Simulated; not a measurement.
# GeS (puckered monolayer (GeS type)): converging the G0W0 gap

Aim: see how the G0W0 gap of GeS (puckered monolayer (GeS type)) on LDA moves with empty bands and screening cutoff, and what each rung costs.

Program: an electronic-structure code. Level of theory: G0W0 on LDA, plane waves, PAW. Results are calculated unless marked as measured.

## 1. Set-up

The cell holds 4 atoms: 2 Ge and 2 S. Its edges and angles: a = 3.970 Å, b = 3.705 Å, c = 28.000 Å, α = 90.0°, β = 90.0°, γ = 90.0°. Vacuum lies along c.

The structure was relaxed with LDA. The runs that relaxed it are not among those shown. The default PAW set here is soft_2. Its files were made with PBE. The Coulomb interaction is cut off across the vacuum.

## 2. 177 empty bands, screening to 33 eV

G0W0 replaces the xc potential by the self-energy, built once from these orbitals. Only a window of levels is corrected, while the sums run over the empty bands that the input names.

Contents of input.yaml:

```yaml
crystal:
  lattice:
    - [3.9697421728, 0.0, 0.0]
    - [0.0, 3.7053960299, 0.0]
    - [0.0, 0.0, 28.0]
  atoms:
    - { symbol: Ge, position: [0.0914255249, 0.0, 0.5428873897] }
    - { symbol: S, position: [0.5085744751, 0.5, 0.5407494263] }
    - { symbol: Ge, position: [0.5914255249, 0.5, 0.4571126103] }
    - { symbol: S, position: [0.0085744751, 0.0, 0.4592505737] }
  periodic: [true, true, false]
kpoints:
  mp_grid: { grid: [6, 6, 1] }
hamiltonian:
  xc: lda
scf:
  occupations: { method: fixed }
gw:
  n_empty_bands: 177
  ecut_chi: 33.0
  qp_bands: [v2, c2]
  qp_kpoints: band_edges
  screening: { model: contour_deformation }
```

Run with:

```
dft run input.yaml --threads 3 --pin off --max-ram 92160MiB --backend cuda --events-out ev --progress --plain --runs-dir out --devices 1 --max-vram 13GiB  # rebuilt from the run's record
```

Numbers of over 12 decimals in the logs are rounded to 6 here.

Log:

```text
GPUs: using 1 of 1 available (devices: 1).
Engine: dft, x86_64-unknown-linux-gnu
Pseudopotentials: kind: paw
Pseudopotential: Ge, paw, valence charge 14, recommended cutoff 420 eV (normal), Ge.paw
Pseudopotential: S, paw, valence charge 6, recommended cutoff 420 eV (normal), S.paw
Functional definition: SPW92
  exchange = slater_x
  correlation = pw_c
device memory: the entry about to start is reckoned to put 2.0 GiB on a device that reports 42.3 GiB free (of which the cap on the GPU budget leaves the run 13.0 GiB)
GPU FFT provider: cuFFT
GPU libraries: cuBLAS 13.8.2, cuFFT 12.4.0, cuSOLVER 12.3.4
Crystal: 4 atoms, lattice volume = 411.865 Å³
Basis set: ecut = 420 eV, 8021 PW (Γ)
Bands: 24, of which v1, the nominal top of the filled ones, is band 20 counted from 1 (19 counted from 0)
Symmetry: 4 space group operations
Space group: Pmn21 (ITA 31), of the structure as read, at distance tolerance 7.4e-5 Å
k-points: 16 of 36 (time reversal used)
Non-local potential: Ge, projectors of the file, l = 0: 2, l = 1: 2, l = 2: 3, l = 3: 1
Non-local potential: S, projectors of the file, l = 0: 2, l = 1: 2, l = 2: 2
PAW form: soft (Blöchl's): semilocal exchange-correlation on the pseudo side does not see the compensation charge
PAW frozen core: Ge, regenerated for the run's functional, and the local potential with it (the file was generated under x = pbe(κ = 0.804, μ = 0.219515), c = pbe(β = 0.066725))
PAW frozen core: S, regenerated for the run's functional, and the local potential with it (the file was generated under x = pbe(κ = 0.804, μ = 0.219515), c = pbe(β = 0.066725))
PAW one-centre angular grid: Ge, 590 points (default); XC on 64 Gauss nodes
PAW one-centre angular grid: S, 110 points (default); XC on 64 Gauss nodes
Initial density: superposition of atomic densities (neutral atoms: chi_scale 0, normalization atom), corrected by the library's trained network
Initial wavefunctions: pseudopotential atomic-orbital guess
GPU buffer pool allocated for 129600 grid points (all kernels)
GPU transforms: local potential and band sums: pruned to the plane-wave sphere, on 27×25×192
Functional: x = slater, c = lda
SCF iter   1: F=—  HF=-10171.246321 eV  |F-HF|=—  |Δ(HF+E_count)|=         —  Δρ=2.85e-3  dr2=6.47e-2  ethr=1.77e-3  ⟨swp⟩=6.6  Hψ=1865  notcnv=0  defer=24
preconditioner: auto → Resta (q_TF=auto, 1.850 Å⁻¹)  ε∞=1.9  [insulator: Δε(μ)=1.502 eV  Ē_g=8.873 eV  n_scr=48 (ndim 8)  ℏωp=8.2 eV  f_vac=0.764  ε∞_Penn≈1.9  vacuum switching on, ρ_ref=5.7e-3 e/Å³]
SCF iter   2: F=—  HF=-10171.227784 eV  |F-HF|=—  |Δ(HF+E_count)|=   1.85e-2  Δρ=1.15e-3  dr2=4.88e-3  ethr=1.62e-4  ⟨swp⟩=3.9  Hψ=859  notcnv=0  defer=32
SCF iter   3: F=—  HF=-10171.227178 eV  |F-HF|=—  |Δ(HF+E_count)|=   6.06e-4  Δρ=3.88e-4  dr2=7.55e-4  ethr=1.22e-5  ⟨swp⟩=2.9  Hψ=773  notcnv=0  defer=32
SCF iter   4: F=—  HF=-10171.227247 eV  |F-HF|=—  |Δ(HF+E_count)|=   6.94e-5  Δρ=1.34e-4  dr2=8.52e-5  ethr=1.89e-6  ⟨swp⟩=3.1  Hψ=846  notcnv=0  defer=32
SCF iter   5: F=—  HF=-10171.227252 eV  |F-HF|=—  |Δ(HF+E_count)|=   4.65e-6  Δρ=4.10e-5  dr2=1.02e-5  ethr=2.13e-7  ⟨swp⟩=3.0  Hψ=827  notcnv=0  defer=32
SCF iter   6: F=—  HF=-10171.227274 eV  |F-HF|=—  |Δ(HF+E_count)|=   2.24e-5  Δρ=1.29e-5  dr2=1.20e-6  ethr=2.54e-8  ⟨swp⟩=2.9  Hψ=765  notcnv=0  defer=32
SCF iter   7: F=—  HF=-10171.227277 eV  |F-HF|=—  |Δ(HF+E_count)|=   2.91e-6  Δρ=3.91e-6  dr2=1.18e-7  ethr=3.01e-9  ⟨swp⟩=3.6  Hψ=819  notcnv=0  defer=32
SCF iter   8: F=-10171.227277 eV  HF=-10171.227277 eV  |F-HF|=4.31e-9  |Δ(HF+E_count)|=   1.31e-7  Δρ=1.06e-6  dr2=5.34e-9  ethr=2.50e-10  ⟨swp⟩=11.2  Hψ=1676  notcnv=0
SCF 1 converged in 8 iterations: F = -10171.227277 eV  dr2 = 5.34e-9
  greatest PAW one-centre occupation: 0.999 electrons in one spin orbital (limit 2), on the Ge atom at site 0 (counted from 0), in its partial waves of l = 2
device memory: the entry about to start is reckoned to put 2.0 GiB (of the 2.3 GiB reckoned in all, the device holds 0.3 GiB already) on a device that reports 42.0 GiB free (of which the cap on the GPU budget leaves the run 12.8 GiB)
NSCF: frozen V_eff on 16 k-points, pencils in batches of 32, up to order 96
the band table was solved once the SCF had ended and its energy, with any forces and stress, was formed, with the checks that follow a solve (2363 applications of the Hamiltonian). They found nothing against the state; the energy, forces and stress were not computed again (output.eigenvalues in the input reference)
device memory: the entry about to start is reckoned to put 5.2 GiB on a device that reports 42.2 GiB free (of which the cap on the GPU budget leaves the run 13.0 GiB)
NSCF: frozen V_eff on 16 k-points
G₀W₀ screening: q 1/16
[... further progress lines ...]
SCF converged after 8 iterations
Free energy (F): -10171.227277 eV
Harris-Foulkes:  -10171.227277 eV  (|F-HF|=4.31e-9)
Internal energy: -10171.227277 eV  (E = F + TS)
E sigma→0 (E₀):  -10171.227277 eV
Fermi energy:    -4.816026 eV
--- Per-component energies (eV) ---
  E_band       = -799.411189
  E_kinetic    = 435.047746
  E_local      = -59555.432134  (includes V_loc(G=0)·N_el)
  E_nonlocal   = 893.673258
  E_hartree    = 29179.010728
  E_xc         = -342.583369
  E_vxc        = -304.908464  (∫ρ·V_xc dr)
  E_paw        = -5009.875352  (= ΣΔE_a)
  E_vpaw       = -625.804938  (= ΣTr[D̂ρ^β])
  E_aug_tail   = 0.000589  (compensation charges beyond the density's cutoff)
  E_ewald      = 24224.808209
  E_core_change = 4.123048  (= ΣΔE_core)
  E_smearing   = -0.000000  (= −TS)
  E_closure    = -0.000000  (closes the sum)
  Σ components = -10171.227277   (vs F -10171.227277, Δ=0.00e0)
--- Band table (eV; the first three rows and the last of 16) ---
  k-point 0: bands = [... 16 lower, -8.5756, -6.9974, -6.9648, -5.2861, -3.3056, -2.0605, -0.9302, -0.5486]
  k-point 1: bands = [... 16 lower, -8.3281, -7.0640, -6.2148, -5.4137, -3.1825, -1.7076, -1.2394, -1.0603]
  k-point 2: bands = [... 16 lower, -7.7583, -6.9349, -5.8446, -5.3424, -3.2581, -2.6113, -2.5018, -1.6872]
  k-point 15: bands = [... 16 lower, -9.0569, -9.0569, -6.7778, -6.7778, -1.2560, -1.2560, 0.5802, 0.5802]
--- G₀W₀: contour deformation, 6 samples at zero and on the imaginary axis and 1 off it, 36 q-points, 177 empty bands' worth ---
  eigenvalues of the whole cell's RPA ε∞ on this k-mesh (on a slab, of 1 + 4πα/V) = 1.1657, 4.0834, 4.2991; static W/v taken at q = 0 is 0.462349
  bands read: the sum over 197 bands ends inside a degenerate multiplet in 7 slots, whose members it reads at an even weight; the widest, k=3: bands 197 to 198 (counted from 1) at 1/2 each
  gw.qp_kpoints: band_edges: 10 of 16 stored k-points solved, in 1 pass; an edge of the gap read off the rows below is read off those points alone
    valence top: of the k-points left out ik 13 came nearest to being solved in a further pass, in band 20 (counted from 1, as in the quasiparticle table): it holds the edge there only if its correction is more favourable than any solved in that band by at least 0.861 eV; those differ by 0.223 eV
    conduction bottom: of the k-points left out ik 7 came nearest to being solved in a further pass, in band 21 (counted from 1, as in the quasiparticle table): it holds the edge there only if its correction is more favourable than any solved in that band by at least 0.577 eV; those differ by 0.244 eV
    ik  band        ε_KS         Σx   Σc(E_QP)       V_xc       Z   E_QP_lin       E_QP  E_QP is
     0    19     -6.9648   -17.7634     2.5771   -15.2711  0.7048    -6.8803    -6.8800  root
     0    20     -5.2861   -17.3402     1.9417   -15.5409  0.7219    -5.1442    -5.1436  root
     0    21     -3.3056    -6.1898    -3.0392    -9.9725  0.7534    -2.5425    -2.5621  root
     0    22     -2.0605    -6.7623    -3.7680   -11.3463  0.7445    -1.2199    -1.2446  root
     1    19     -6.2148   -16.6857     1.8874   -14.9481  0.7148    -6.0658    -6.0650  root
     1    20     -5.4137   -17.2638     1.9712   -15.4129  0.7202    -5.2938    -5.2933  root
     1    21     -3.1825    -6.0175    -3.1686    -9.9544  0.7529    -2.3928    -2.4143  root
     1    22     -1.7076    -8.9363    -3.7532   -13.7761  0.7240    -0.5644    -0.6210  root
     2    19     -5.8446   -16.0523     1.7327   -14.4021  0.7171    -5.7623    -5.7621  root
     2    20     -5.3424   -16.3041     1.3759   -15.1592  0.7307    -5.1128    -5.1115  root
     2    21     -3.2581    -8.6526    -3.2162   -12.8180  0.7470    -2.2774    -2.3088  root
     2    22     -2.6113    -6.3426    -3.3555   -10.5365  0.7465    -1.7440    -1.7728  root
     3    19     -5.6086   -15.1047     1.1301   -14.1562  0.7295    -5.4280    -5.4271  root
     3    20     -5.6086   -15.1047     1.1301   -14.1562  0.7295    -5.4280    -5.4271  root
     3    21     -3.0656    -9.5070    -2.9946   -13.4347  0.7439    -2.1023    -2.1326  root
     3    22     -3.0656    -9.5070    -2.9946   -13.4347  0.7439    -2.1023    -2.1326  root
     4    19     -6.0747   -16.9498     1.8712   -15.2604  0.7117    -5.8942    -5.8929  root
     4    20     -5.5103   -17.1213     1.9541   -15.2871  0.7194    -5.3908    -5.3904  root
     4    21     -3.1754    -6.0905    -3.1315    -9.9846  0.7528    -2.3917    -2.4128  root
     4    22     -1.7050    -8.7616    -3.7065   -13.5056  0.7240    -0.6258    -0.6675  root
     5    19     -5.5701   -17.0984     1.7279   -15.5779  0.7254    -5.3638    -5.3626  root
     5    20     -5.4294   -16.8593     1.7894   -15.2149  0.7215    -5.2850    -5.2844  root
     5    21     -2.9918    -6.1358    -3.2298   -10.1575  0.7509    -2.1764    -2.1999  root
     5    22     -2.5761    -8.9499    -3.3922   -13.4012  0.7407    -1.4722    -1.5171  root
[...]
9    19     -5.8764   -15.8495     1.5344   -14.4976  0.7210    -5.6950    -5.6940  root
     9    20     -5.2367   -16.5410     1.4925   -15.2624  0.7284    -5.0238    -5.0227  root
     9    21     -2.8283    -8.4369    -3.3072   -12.7311  0.7453    -1.8046    -1.8413  root
     9    22     -2.3161    -7.0692    -3.3801   -11.3641  0.7403    -1.3660    -1.4014  root
    12    19     -5.1927   -15.1189     0.7605   -14.6482  0.7357    -4.9048    -4.9029  root
    12    20     -5.1927   -15.1189     0.7605   -14.6482  0.7357    -4.9048    -4.9029  root
    12    21     -2.8320   -10.2944    -2.7947   -14.0746  0.7419    -1.8121    -1.8464  root
    12    22     -2.8320   -10.2944    -2.7947   -14.0746  0.7419    -1.8121    -1.8464  root
```

Wall time 32 s (1 × NVIDIA H100 80GB HBM3 (shared by 6 runs) with 3 threads of AMD EPYC 7R13 (Zen 3), shared host); peak memory 1.7 GiB; 49 s of CPU time.

Reading the cycles: dr2 is the Hartree energy of the density residual (eV), the measure of convergence; HF is the Harris–Foulkes estimate of the energy, which meets the free energy F at convergence.

Numbers from this step:

| Item | Value |
| --- | --- |
| bands summed | 197 |
| plane waves in the screening matrix | 183 |
| q-points in the mesh | 36 |
| G0W0 gap on the mesh | 1.911 eV |
| k of the valence top | 0.3333, 0, 0 |
| k of the conduction bottom | 0, 0, 0 |
| starting gap on the mesh | 1.510 eV |
| Z at the valence top | 0.7344 |
| Z at the conduction bottom | 0.7534 |
| least direct G0W0 gap on the computed points | 2.316 eV |

The gap on the mesh goes from 1.51 eV to 1.91 eV, a correction of +0.40 eV. Between the two edge states, bare exchange in place of the xc potential would open the gap by 4.56 eV, and correlation takes back 4.16 eV.

## 3. 501 empty bands, screening to 66 eV

Another rung: the empty bands reach about as high as the screening cutoff, so the two stay in balance.

Changes to input.yaml since step 2:

```diff
@@ -18,4 +18,4 @@
 gw:
-  n_empty_bands: 177
-  ecut_chi: 33.0
+  n_empty_bands: 501
+  ecut_chi: 66.0
   qp_bands: [v2, c2]
```

Log:

```text
GPUs: using 1 of 1 available (devices: 1).
[...]
GPU FFT provider: cuFFT
GPU libraries: cuBLAS 13.8.2, cuFFT 12.4.0, cuSOLVER 12.3.4
Crystal: 4 atoms, lattice volume = 411.865 Å³
Basis set: ecut = 420 eV, 8021 PW (Γ)
Bands: 24, of which v1, the nominal top of the filled ones, is band 20 counted from 1 (19 counted from 0)
Symmetry: 4 space group operations
[...]
k-points: 16 of 36 (time reversal used)
[...]
GPU buffer pool allocated for 129600 grid points (all kernels)
[...]
SCF iter   1: F=—  HF=-10171.246321 eV  |F-HF|=—  |Δ(HF+E_count)|=         —  Δρ=2.85e-3  dr2=6.47e-2  ethr=1.77e-3  ⟨swp⟩=6.6  Hψ=1865  notcnv=0  defer=24
[...]
SCF iter   8: F=-10171.227277 eV  HF=-10171.227277 eV  |F-HF|=4.31e-9  |Δ(HF+E_count)|=   1.31e-7  Δρ=1.06e-6  dr2=5.34e-9  ethr=2.50e-10  ⟨swp⟩=11.2  Hψ=1676  notcnv=0
SCF 1 converged in 8 iterations: F = -10171.227277 eV  dr2 = 5.34e-9
[...]
NSCF: frozen V_eff on 16 k-points, pencils in batches of 32, up to order 96
[...]
NSCF: frozen V_eff on 16 k-points
G₀W₀ screening: q 1/16
[... further progress lines ...]
SCF converged after 8 iterations
Free energy (F): -10171.227277 eV
[...]
Internal energy: -10171.227277 eV  (E = F + TS)
E sigma→0 (E₀):  -10171.227277 eV
Fermi energy:    -4.816026 eV
[...]
--- Band table (eV; the first three rows and the last of 16) ---
  k-point 0: bands = [... 16 lower, -8.5756, -6.9974, -6.9648, -5.2861, -3.3056, -2.0605, -0.9302, -0.5486]
  k-point 1: bands = [... 16 lower, -8.3281, -7.0640, -6.2148, -5.4137, -3.1825, -1.7076, -1.2394, -1.0603]
  k-point 2: bands = [... 16 lower, -7.7583, -6.9349, -5.8446, -5.3424, -3.2581, -2.6113, -2.5018, -1.6872]
  k-point 15: bands = [... 16 lower, -9.0569, -9.0569, -6.7778, -6.7778, -1.2560, -1.2560, 0.5802, 0.5802]
[...]
0    19     -6.9648   -17.7634     2.2601   -15.2711  0.6991    -7.1987    -7.1970  root
     0    20     -5.2861   -17.3402     1.6143   -15.5409  0.7139    -5.4719    -5.4710  root
     0    21     -3.3056    -6.1898    -3.2266    -9.9725  0.7505    -2.7394    -2.7495  root
     0    22     -2.0605    -6.7623    -3.9876   -11.3463  0.7422    -1.4521    -1.4641  root
     1    19     -6.2148   -16.6857     1.5707   -14.9481  0.7082    -6.3826    -6.3817  root
     1    20     -5.4137   -17.2638     1.6439   -15.4129  0.7124    -5.6219    -5.6207  root
     1    21     -3.1825    -6.0175    -3.3518    -9.9544  0.7501    -2.5860    -2.5976  root
     1    22     -1.7076    -8.9363    -4.0575   -13.7761  0.7189    -0.8992    -0.9253  root
[...]
12    19     -5.1927   -15.1189     0.4341   -14.6482  0.7290    -5.2293    -5.2293  root
    12    20     -5.1927   -15.1189     0.4341   -14.6482  0.7290    -5.2293    -5.2293  root
    12    21     -2.8320   -10.2944    -3.0851   -14.0746  0.7352    -2.1220    -2.1368  root
    12    22     -2.8320   -10.2944    -3.0851   -14.0746  0.7352    -2.1220    -2.1368  root
```

Elapsed: 83 s, on 1 × NVIDIA H100 80GB HBM3 (shared by 6 runs) with 3 threads; peak memory 3 GiB; 2.6 min of CPU time.

Numbers from this step:

| Quantity | Value |
| --- | --- |
| bands summed | 521 |
| plane waves in the screening matrix | 533 |
| q-points in the mesh | 36 |
| G0W0 gap on the mesh | 2.081 eV |
| k of the valence top | 0.3333, 0, 0 |
| k of the conduction bottom | 0, 0, 0 |
| starting gap on the mesh | 1.510 eV |
| Z at the valence top | 0.7263 |
| Z at the conduction bottom | 0.7505 |
| least direct G0W0 gap on the computed points | 2.409 eV |

Against the run with 6×6×1 mesh, 177 empty bands, screening to 33 eV, the gap moves by +0.17 eV.

## 4. 1078 empty bands, screening to 110 eV

Changes to input.yaml since step 3:

```diff
@@ -17,5 +17,6 @@
   occupations: { method: fixed }
+  convergence: { dr2_threshold: 1.0e-10 }
 gw:
-  n_empty_bands: 501
-  ecut_chi: 66.0
+  n_empty_bands: 1078
+  ecut_chi: 110.0
   qp_bands: [v2, c2]
```

Log:

```text
GPUs: using 1 of 1 available (devices: 1).
[...]
GPU FFT provider: cuFFT
GPU libraries: cuBLAS 13.8.2, cuFFT 12.4.0, cuSOLVER 12.3.4
Crystal: 4 atoms, lattice volume = 411.865 Å³
Basis set: ecut = 420 eV, 8021 PW (Γ)
Bands: 24, of which v1, the nominal top of the filled ones, is band 20 counted from 1 (19 counted from 0)
Symmetry: 4 space group operations
[...]
k-points: 16 of 36 (time reversal used)
[...]
1    22     -1.7074    -8.9363    -4.2426   -13.7761  0.7162    -1.0938    -1.1103  root
[...]
12    19     -5.1926   -15.1189     0.2154   -14.6482  0.7269    -5.4495    -5.4479  root
    12    20     -5.1926   -15.1189     0.2154   -14.6482  0.7269    -5.4495    -5.4479  root
    12    21     -2.8318   -10.2944    -3.2866   -14.0746  0.7332    -2.3312    -2.3382  root
    12    22     -2.8318   -10.2944    -3.2866   -14.0746  0.7332    -2.3312    -2.3382  root
[key lines of the parts left out:]
SCF converged after 10 iterations
Free energy (F): -10171.227277 eV
Fermi energy:    -4.815889 eV
```

Run time: 3.3 min. Hardware: 1 × NVIDIA H100 80GB HBM3 (shared by 6 runs) with 3 threads; peak memory 6.2 GiB; 5.5 min of CPU time.

This step gave:

```yaml
bands_summed: 1098
plane_waves_in_the_screening_matrix: 1103
g0w0_gap_on_the_mesh: 2.218 eV
k_of_the_valence_top: 0.3333, 0, 0
k_of_the_conduction_bottom: 0, 0, 0
starting_gap_on_the_mesh: 1.510 eV
least_direct_g0w0_gap_on_the_computed_points: 2.495 eV
```

Against the run with 6×6×1 mesh, 501 empty bands, screening to 66 eV, the gap moves by +0.14 eV.

## 5. Changing the k mesh: 4×4×1 mesh, 501 empty bands, screening to 66 eV

Only the mesh changes. It samples the long-range screening, which converges on its own terms. Bands and cutoff differ from the step before, so it is read against an earlier run that matches them.

Changes to input.yaml since step 4:

```diff
@@ -12,3 +12,3 @@
 kpoints:
-  mp_grid: { grid: [6, 6, 1] }
+  mp_grid: { grid: [4, 4, 1] }
 hamiltonian:
@@ -17,6 +17,5 @@
   occupations: { method: fixed }
-  convergence: { dr2_threshold: 1.0e-10 }
 gw:
-  n_empty_bands: 1078
-  ecut_chi: 110.0
+  n_empty_bands: 501
+  ecut_chi: 66.0
   qp_bands: [v2, c2]
```

Log:

```text
GPUs: using 1 of 1 available (devices: 1).
[...]
GPU FFT provider: cuFFT
GPU libraries: cuBLAS 13.8.2, cuFFT 12.4.0, cuSOLVER 12.3.4
Crystal: 4 atoms, lattice volume = 411.865 Å³
Basis set: ecut = 420 eV, 8021 PW (Γ)
Bands: 24, of which v1, the nominal top of the filled ones, is band 20 counted from 1 (19 counted from 0)
Symmetry: 4 space group operations
[...]
k-points: 9 of 16 (time reversal used)
[...]
1    22     -2.5329    -8.8945    -3.6864   -13.3593  0.7353    -1.7344    -1.7546  root
[...]
6    19     -5.1878   -15.2519     0.5344   -14.6553  0.7289    -5.2500    -5.2499  root
     6    20     -5.1878   -15.2519     0.5344   -14.6553  0.7289    -5.2500    -5.2499  root
     6    21     -2.8270   -10.2064    -3.1513   -14.0715  0.7348    -2.0977    -2.1131  root
     6    22     -2.8270   -10.2064    -3.1513   -14.0715  0.7348    -2.0977    -2.1131  root
[key lines of the parts left out:]
SCF converged after 8 iterations
Free energy (F): -10171.272695 eV
Fermi energy:    -5.187775 eV
```

Wall time 41 s (1 × NVIDIA H100 80GB HBM3 (shared by 6 runs) with 3 threads); peak memory 2.2 GiB.

Numbers from this step:

```yaml
bands_summed: 521
plane_waves_in_the_screening_matrix: 533
g0w0_gap_on_the_mesh: 2.505 eV
k_of_the_valence_top: -0.5, 0, 0
k_of_the_conduction_bottom: 0, 0, 0
starting_gap_on_the_mesh: 1.886 eV
least_direct_g0w0_gap_on_the_computed_points: 2.735 eV
```

Against the run with 6×6×1 mesh, 501 empty bands, screening to 66 eV, the gap moves by +0.42 eV, while the start moved by +0.38 eV. A band edge is found at another k point on this mesh.

[end of part 1 of 2]

[Paths, hosts, dates, memory and timing lines, banners, echoed tables and standing remarks are left out of the program output.]

[Logs are printed without paths, hosts, clocks, repeated set-up lines and the standing remarks that a program may print on its own settings, such as how far it seeks lower states.]

[Runs of the session that timed out or met a known fault of the program may be left out.]

[Cells called generated may have been cut or substituted from an entry of the Crystallography Open Database or the Materials Project.]

[Hosts, paths, dates, database ids (printed as entryN), source tags and the programs' standing remarks are cut or masked in the printed files.]
